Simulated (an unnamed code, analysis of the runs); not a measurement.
# Scatterers in a linear Pb chain, part 3 of 4

Aim: how strongly do single defects scatter electrons in this chain?

unnamed code; DFT RPBE, plane waves, PAW; relaxation of a chain's period (the session's first sound run).

So far. Step 3 (The wire at its relaxed period): At the computed energy nearest the Fermi level there are 3 channels a spin, and the thermal average gives 3.00 G₀. Step 4 (Relaxation of the scattering region): The largest force component on a free atom ends at 0.023 eV/Å, under the limit of 0.03. Li ends nearest to Pb at 2.91 Å and Pb at 2.91 Å.

## Step 5: The open system, defect one Pb replaced by Li

This step: DFT RPBE, plane waves, PAW; transmission of a junction in a chain (unnamed code).

The cell is now read as a scatterer between two semi-infinite leads, named by two sites one period apart. The scattering states in its self-consistent potential are matched to the leads' states at each energy. One point across is taken, as for a wire in vacuum.

input.yaml

```yaml
crystal:
  lattice:
    - [7.5, 0.0, 0.0]
    - [0.0, 7.5, 0.0]
    - [0.0, 0.0, 35.147387501]
  atoms:
    - { symbol: Pb, position: [0.5, 0.5, 0.0] }
    - { symbol: Pb, position: [0.5, 0.5, 0.084101527] }
    - { symbol: Pb, position: [0.5, 0.5, 0.168203054] }
    - { symbol: Pb, position: [0.5, 0.5, 0.252304581] }
    - { symbol: Pb, position: [0.5, 0.5, 0.3370820939] }
    - { symbol: Pb, position: [0.5, 0.5, 0.4174900839] }
    - { symbol: Li, position: [0.5, 0.5, 0.5003109328] }
    - { symbol: Pb, position: [0.5, 0.5, 0.583219348] }
    - { symbol: Pb, position: [0.5, 0.5, 0.663593892] }
    - { symbol: Pb, position: [0.5, 0.5, 0.747695419] }
    - { symbol: Pb, position: [0.5, 0.5, 0.831796946] }
    - { symbol: Pb, position: [0.5, 0.5, 0.915898473] }
kpoints:
  mp_grid: { grid: [1, 1, 4] }
scf:
  occupations: { method: fermi_dirac, width: 0.05 }
hamiltonian:
  xc: rpbe
output:
  transmission:
    e_range: [-2, 2]
    de: 0.035
    kmesh: [1, 1]
    reduced_basis: true
    leads: [[11, 0]]
  dos: { projected: true, e_range: [-4, 3] }
  write_potential: true
  write_density: true
  volumetric_format: npy
```

Launch:

```sh
dft run input.yaml --threads 4 --pin off --max-ram 8192MiB --backend cpu --events-out ev --progress --plain --runs-dir out
```

Numbers of over 12 decimals in the logs are rounded to 6 here.

Output:

```text
[...]
Crystal: 12 atoms, lattice volume = 1977.041 Å³
Basis set: ecut = 420 eV, 38669 PW (Γ)
Bands: 95, of which v1, the nominal top of the filled ones, is band 79 counted from 1 (78 counted from 0)
Symmetry: 8 space group operations
[...]
k-points: 3 of 4 (time reversal used)
[...]
SCF iter   1: F=—  HF=-131330.612656 eV  |F-HF|=—  |Δ(HF+E_count)|=         —  Δρ=2.11e-3  dr2=5.19e-1  ethr=1.77e-3  ⟨swp⟩=7.7  Hψ=1323  notcnv=0  defer=1
[...]
SCF iter  11: F=-131330.546727 eV  HF=-131330.546727 eV  |F-HF|=2.18e-8  |Δ(HF+E_count)|=   1.36e-8  Δρ=6.11e-7  dr2=3.12e-8  ethr=6.37e-11  ⟨swp⟩=12.0  Hψ=861  notcnv=0
SCF 1 converged in 11 iterations: F = -131330.546727 eV  dr2 = 3.12e-8
[...]
transmission: 44 of 264 steps passed
transmission: 88 of 264 steps passed
[...]
transmission: 264 of 264 steps passed
WARN: The output density's exchange-correlation potential varies sharply where the density is thin. Do not read a vacuum level from v_tot or v_xc, or from such a field of the output density. On a cell that repeats whose density bears no net charge and no dipole along the vacuum's axis use v_es (v_loc + v_h of the components); under efield.dipole_correction with no amplitude use v_es + v_field, which holds any externa [...]
SCF converged after 11 iterations
Free energy (F): -131330.546727 eV
[...]
Internal energy: -131330.386723 eV  (E = F + TS)
E sigma→0 (E₀):  -131330.466725 eV
Entropy (-TS):   -0.160004 eV (-13.334 meV/atom)
Fermi energy:    -1.264765 eV
[...]
--- Band table (eV) ---
  k-point 0: bands = [... 75 lower, -1.6110, -1.4173, -1.3460, -1.3460, -1.1512, -1.1512, -0.7134, -0.7134, ... 12 higher]
  k-point 1: bands = [... 75 lower, -1.5976, -1.3717, -1.3717, -1.3009, -1.1209, -1.1209, -0.7443, -0.7443, ... 12 higher]
  k-point 2: bands = [... 75 lower, -1.5832, -1.3954, -1.3954, -1.1721, -1.0919, -1.0919, -0.7748, -0.7748, ... 12 higher]
--- Transmission ---
  basis      : 497 plane waves across, 44 finite elements along
  points     : 1, standing for a mesh of 1 x 1
[...]
crystal 0  : Pb1, at the sites [11, 0], period 2.9559 Å, over 23.65 Å; its Hamiltonian steps by up to 94.2 meV: too much for a lead, lay more layers or, if its atoms are ordered, name the step of that order
[...]
filled         : 31.2 meV over the level at which it is neutral
    channels       : 3.000000e0 a spin
[...]
junction   : crystal 0 to crystal 0, 1.48 to 33.67 Å
    transmission   : 4.112207e-1 a spin
    error estimate : 1.138884e-4 a spin from the reduction of the transverse basis, at the most 6.360551e-4 at 1.955000 eV
    conductance    : 5.5430e13 S/m² at 300 K (5.5336e13 on every other energy)
    error estimate : 0.2 % from the energy spacing and 0.0 % from band edges of the leads and from resonances (wavevectors taken as independent; lower de), 0.0 % from the reduction of the transverse basis, 14.8 % from the steps of its leads' Hamiltonians or their offsets (lay more layers), 0.4 % from the distance to neutral
    resistance     : 1.5621e-2 Ω µm² beyond half of each lead's own
```

The job ended after 44 s (4 threads of Arm Neoverse V2, shared host; peak memory 2.4 GiB).

Numbers from this step:

| Quantity | Value |
| --- | --- |
| energy at zero smearing | -131330.4667 eV |
| transmission at the energy nearest the Fermi level, one spin | 0.4112 |
| step of the lead's Hamiltonian | 94.2 meV |
| conductance of the junction | 0.4024 G₀ |

Table of transmission, one spin by energy, zero at the Fermi level:

energy (eV), transmission, one spin and a bar:
```
   -2.000       0.03 
   -1.895       0.04 
   -1.790       0.04 
   -1.685       0.05 
   -1.615       0.05 #
   -1.510       0.06 #
   -1.405       0.06 #
   -1.300       0.06 #
   -1.195       0.07 #
   -1.090       0.07 #
   -0.985       0.08 #
   -0.915       0.08 #
   -0.810       0.09 #
   -0.705       0.09 #
   -0.600       0.11 ##
   -0.495       0.17 ###
   -0.390       0.18 ###
   -0.285       0.22 ####
   -0.215       0.27 #####
   -0.110       0.38 ########
   -0.005       0.41 #########
    0.100       0.36 ########
    0.205       0.32 #######
    0.310       0.30 ######
    0.415       0.31 ######
    0.485       0.31 ######
    0.590       0.33 #######
    0.695       0.35 #######
    0.800       0.38 ########
    0.905       0.41 #########
    1.010       0.45 #########
    1.115       0.49 ##########
    1.185       0.53 ###########
    1.290       0.59 #############
    1.395       0.68 ###############
    1.500       0.79 #################
    1.605       0.93 ####################
    1.710       1.09 ########################
    1.815       1.26 ############################
    1.885       1.36 ##############################
```

The open channels of the lead, one spin by energy, zero at the Fermi level:

energy (eV), open channels of the lead, one spin and a bar from the least value:
```
   -2.000       1.00 
   -1.790       1.00 
   -1.615       1.00 
   -1.405       1.00 
   -1.195       1.00 
   -0.985       1.00 
   -0.810       1.00 
   -0.600       3.00 ##############################
   -0.390       3.00 ##############################
   -0.215       3.00 ##############################
   -0.005       3.00 ##############################
    0.205       3.00 ##############################
    0.415       3.00 ##############################
    0.590       3.00 ##############################
    0.800       3.00 ##############################
    1.010       3.00 ##############################
    1.185       3.00 ##############################
    1.395       3.00 ##############################
    1.605       3.00 ##############################
    1.815       3.00 ##############################
```

Projected DOS an atom over height of the atomic layer and energy from the Fermi level. Layers: Pb Pb Pb Pb Pb Pb Li Pb Pb Pb Pb Pb (hydrogen named only where alone); broadened by a Gaussian of 0.15 eV, since few k-points sample the long cell.

Values in states/eV, 22 rows by 12 columns, each cell a mean:
```
0.21 1.14 1.23 0.17 1.25 0.90 0.08 0.87 1.21 0.16 1.22 1.16
1.43 0.46 1.24 0.87 0.65 1.06 0.35 1.06 0.65 0.84 1.26 0.45
1.85 0.51 1.39 1.25 0.58 1.26 0.53 1.28 0.60 1.21 1.42 0.49
0.36 1.55 0.29 1.57 0.15 1.22 0.14 1.26 0.15 1.56 0.30 1.55
0.64 1.30 0.50 1.50 0.18 1.52 0.02 1.56 0.18 1.49 0.50 1.30
1.62 0.90 1.79 1.24 0.83 2.72 0.21 2.71 0.80 1.22 1.80 0.90
1.39 1.74 1.97 1.03 1.96 3.13 0.36 3.06 1.86 0.98 1.99 1.76
2.39 2.04 1.93 2.43 2.57 2.12 0.09 2.12 2.57 2.38 1.88 2.05
1.94 1.83 1.99 2.11 1.41 0.89 0.04 0.95 1.52 2.20 2.00 1.81
0.84 0.67 0.46 0.43 0.50 0.72 0.23 0.72 0.51 0.46 0.47 0.67
0.34 0.24 0.10 0.10 0.23 0.41 0.18 0.40 0.22 0.10 0.10 0.24
0.04 0.05 0.08 0.12 0.12 0.16 0.05 0.16 0.12 0.12 0.08 0.05
0.07 0.16 0.33 0.53 0.49 0.61 0.17 0.61 0.48 0.52 0.32 0.15
0.22 0.26 0.33 0.41 0.34 0.40 0.12 0.41 0.34 0.41 0.33 0.26
0.58 0.56 0.50 0.43 0.27 0.28 0.07 0.30 0.29 0.45 0.51 0.56
0.19 0.18 0.16 0.14 0.08 0.08 0.02 0.09 0.09 0.14 0.16 0.18
0.01 0.01 0.00 0.00 0.00 0.00 0.00 0.00 0.00 0.00 0.01 0.01
0.00 0.00 0.00 0.00 0.00 0.00 0.00 0.00 0.00 0.00 0.00 0.00
0.00 0.00 0.00 0.00 0.00 0.00 0.00 0.00 0.00 0.00 0.00 0.00
0.00 0.00 0.00 0.00 0.00 0.00 0.00 0.00 0.00 0.00 0.00 0.00
0.00 0.00 0.00 0.00 0.00 0.00 0.00 0.00 0.00 0.00 0.00 0.00
0.00 0.00 0.00 0.00 0.00 0.00 0.00 0.00 0.00 0.00 0.00 0.00
```
Columns: height of the atomic layer (Å) from 0 to 32.2; rows upwards: energy from the Fermi level (eV) from -3.98 to 1.47.

By hand: the program gives 5.5430 × 10^13 S/m² over the cell's cross-section of 56.25 Å² = 5.625 × 10^-19 m², so one cell conducts 3.118 × 10^-5 S. Divided by G0 = 2e²/h = 7.748 × 10^-5 S this is 0.402 G0, a resistance of 32.1 kΩ.

The conductance is 0.402 G₀, with 3 channels a spin open in the lead. The lead's Hamiltonian steps by 94.2 meV, which the program calls too much for a lead. The largest term of the program's error estimate is 15 %.

## Step 6: Landauer integrals

This step: Landauer integrals over the computed T(E), interpolated linearly between its energies (analysis of the runs above).

Conductance and thermopower are moments of T(E) over the thermal window; sliding the window along E stands for a gate that leaves T(E) rigid.

This step gave:

```
conductance at 300 K, interpolated from T(E) : 0.4017 G₀
thermopower at 300 K                         : 2.559 μV/K
Lorenz number over L0                        : 0.9463
```

T(E) held rigid; rough near sharp steps of T(E). Table of conductance at 300 K by shift of the leads' level:

shift of the leads' level (eV), conductance at 300 K (G₀) and a bar:
```
    -1.65      0.051 
    -1.55      0.055 
    -1.40      0.060 
    -1.30      0.064 
    -1.20      0.067 #
    -1.10      0.072 #
    -0.95      0.079 #
    -0.85      0.084 #
    -0.75      0.090 #
    -0.65      0.100 ##
    -0.50      0.157 ###
    -0.40      0.180 ####
    -0.30      0.215 #####
    -0.15      0.338 #########
    -0.05      0.400 ###########
     0.05      0.387 ###########
     0.15      0.343 #########
     0.30      0.307 ########
     0.40      0.306 ########
     0.50      0.316 ########
     0.65      0.344 #########
     0.75      0.369 ##########
     0.85      0.396 ###########
     0.95      0.428 ############
     1.10      0.486 ##############
     1.20      0.538 ###############
     1.30      0.602 #################
     1.40      0.686 ####################
     1.55      0.855 #########################
     1.65      0.998 ##############################
```

T(E) held rigid; rough near sharp steps of T(E). Thermopower at 300 K against shift of the leads' level:

shift of the leads' level (eV), thermopower at 300 K (μV/K) and a bar from the least value:
```
    -1.65       -6.0 ##############
    -1.55       -4.9 ################
    -1.40       -4.2 ################
    -1.30       -4.2 ################
    -1.20       -4.3 ################
    -1.10       -4.5 ################
    -0.95       -4.8 ################
    -0.85       -5.0 ###############
    -0.75       -5.6 ###############
    -0.65      -13.4 ######
    -0.50      -16.5 ###
    -0.40       -9.4 ###########
    -0.30      -18.6 
    -0.15      -18.9 
    -0.05       -4.3 ################
     0.05        7.1 #############################
     0.15        8.3 ##############################
     0.30        2.1 #######################
     0.40       -1.2 ####################
     0.50       -3.3 #################
     0.65       -4.7 ################
     0.75       -5.1 ###############
     0.85       -5.4 ###############
     0.95       -5.8 ##############
     1.10       -6.9 #############
     1.20       -7.8 ############
     1.30       -8.9 ###########
     1.40      -10.1 ##########
     1.55      -11.3 ########
     1.65      -11.2 #########
```

The two levels move by half the bias each and T(E) is held rigid. The current from the zero-bias T(E) by bias:

```
bias (V)  current from the zero-bias T(E) (μA)
   0.000                                     0
   0.100                                  3.09
   0.200                                  6.06
   0.300                                  8.82
   0.400                                  11.3
   0.500                                  13.6
   0.600                                  15.7
   0.700                                  17.7
   0.800                                  19.6
   0.900                                  21.5
   1.000                                  23.3
   1.100                                  25.1
   1.200                                  26.9
   1.300                                  28.6
   1.400                                  30.3
   1.500                                  32.1
   1.600                                  33.9
   1.700                                  35.7
   1.800                                  37.6
   1.900                                  39.5
   2.000                                  41.5
```

By hand, Mott's formula: S = −(π²k²T/3e) d ln T/dE, and π²k²T/3e = 7.33 μV/K × eV at 300 K. The computed T is 0.403 at -0.075 eV and 0.382 at +0.065 eV, so d ln T/dE ≈ -0.381 per eV and S ≈ 2.79 μV/K, against 2.56 from the integrals.

The thermopower is 2.56 μV/K. The Lorenz ratio is 0.95, where the Wiedemann-Franz law gives 1. Moving the level by up to 0.1 eV either way gives -12 to 8.8 μV/K.

[end of part 3 of 4]

[Logs are printed without paths, hosts, clocks, repeated set-up lines and the standing remarks that a program may print on its own settings, such as how far it seeks lower states.]

[Hosts, paths, dates, database ids (printed as entryN), source tags and the programs' standing remarks are cut or masked in the printed files.]
